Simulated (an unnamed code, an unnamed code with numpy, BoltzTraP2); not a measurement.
# Cu3SeCl (invented, antiperovskite type): Seebeck coefficient, 300 K against p-type doping, fitted and tested on a withheld row

System: Cu3SeCl (invented, antiperovskite type), 1 Cl, 1 Se and 3 Cu in the cell, space group Pm-3m. Cell as run: a = 4.537, b = 4.537, c = 4.537 Å, angles 90.0, 90.0, 90.0°, 5 atoms. From the study “Carriers in Cu3SeCl (invented, antiperovskite type)”.

Method: DFT PBEsol, scalar-relativistic, plane waves, PAW (unnamed code). Settings shared by all rows: cutoff 420 eV. A second conduction valley lies only 0.010 eV higher, about kT at 300 K or less and within the error of the functional, so it shares the electrons and the place of the minimum is not settled. The order of the valleys is fragile: by their volume potentials in PBEsol the Γ valley drops below the M valley at a volume change of about +0.3 %, while the starting entry lies at +78.2 %, beyond that point. Semilocal functionals usually give gaps that are too small, and light masses that are too light along with them. Spin–orbit coupling is left out, which can shift and split bands of the heavier elements.

Boltzmann transport in rigid bands with a constant relaxation time, without phonon drag. Mean of the diagonal.

Results; the value marked ? is withheld:

```
p-type doping (cm⁻³)  Seebeck coefficient, 300 K (μV/K)
            1.000e17                              900.4
            1.000e18                              702.0
            3.000e18                              607.4
            1.000e19                                  ?
            3.000e19                              409.9
            1.000e20                              308.6
            3.000e20                              220.6
            1.000e21                              138.0
```

Q: What Seebeck coefficient, 300 K should the row at p-type doping = 1.000e19 cm⁻³ hold? Fit a suitable law to the other rows.

**Law.** For a non-degenerate semiconductor the Seebeck coefficient moves by (k/e) ln 10 = 198 μV/K for each decade of carriers, a straight line in log10 n. Only rows with |S| over 200 μV/K (a picked bound, near the onset of degeneracy) and past any maximum of |S| are used. In symbols, S = c0 + c1 log10 n, with Seebeck coefficient, 300 K in μV/K.

**Fit.** Least squares on 6 rows: the means are 18.9052 for log10 n and 524.817 for the value; the sums about the means are Sxx = 8.62863 and Sxy = -1691.9. So c1 = Sxy/Sxx = -196.08 and c0 = 524.817 − c1 × 18.9052 = 4231.74.

```
p-type doping (cm⁻³)  log10 n  computed     fit  computed − fit
            1.000e17       17     900.4  898.38            2.02
            1.000e18       18     702.0  702.30           -0.30
            3.000e18   18.477     607.4  608.77           -1.37
            3.000e19   19.477     409.9  412.69           -2.79
            1.000e20       20     308.6  310.14           -1.54
            3.000e20   20.477     220.6  216.61            3.99
```

The slope is -196 μV/K a decade, 99 % of the non-degenerate 198.

**Prediction.** At p-type doping = 1.000e19 cm⁻³, log10 n = 19, so the law predicts 506.22 μV/K. The computed value is 503.9 μV/K, 2.32 below the prediction (0.5 % of it). The row lies between fitted rows, so this is an interpolation. The miss is about equal to the rms residual of the fit, 2.31.

Measured cost of this study's runs, whether or not they are used above (unnamed code, PBEsol, Cu3SeCl, 5 atoms, cutoff 420 eV), all on 4 threads of Intel Xeon Platinum 8375C at 2.90GHz (Ice Lake), shared host:

| run | k-mesh | dense mesh | runs | wall time |
| --- | --- | --- | --- | --- |
| SCF | 4×4×4 | – | 1 | 1.7 s |
| cell relaxation | 4×4×4 | – | 1 | 14 s |
| cell relaxation | 6×6×6 | – | 2 | 3.3 to 7.7 s each |
| SCF, dense-mesh levels and bands, from a saved state | 6×6×6 | 12×12×12 | 1 | 6 s |
| SCF and states at listed k-points, from a saved state | 6×6×6 | – | 1 | 7.3 s |

[Launcher and loader lines and one remark on files are left out of these logs.]

[Logs are printed without paths, hosts, clocks, repeated set-up lines and the standing remarks that a program may print on its own settings, such as how far it seeks lower states.]

[Hosts, paths, dates, database ids (printed as entryN), source tags and the programs' standing remarks are cut or masked in the printed files.]
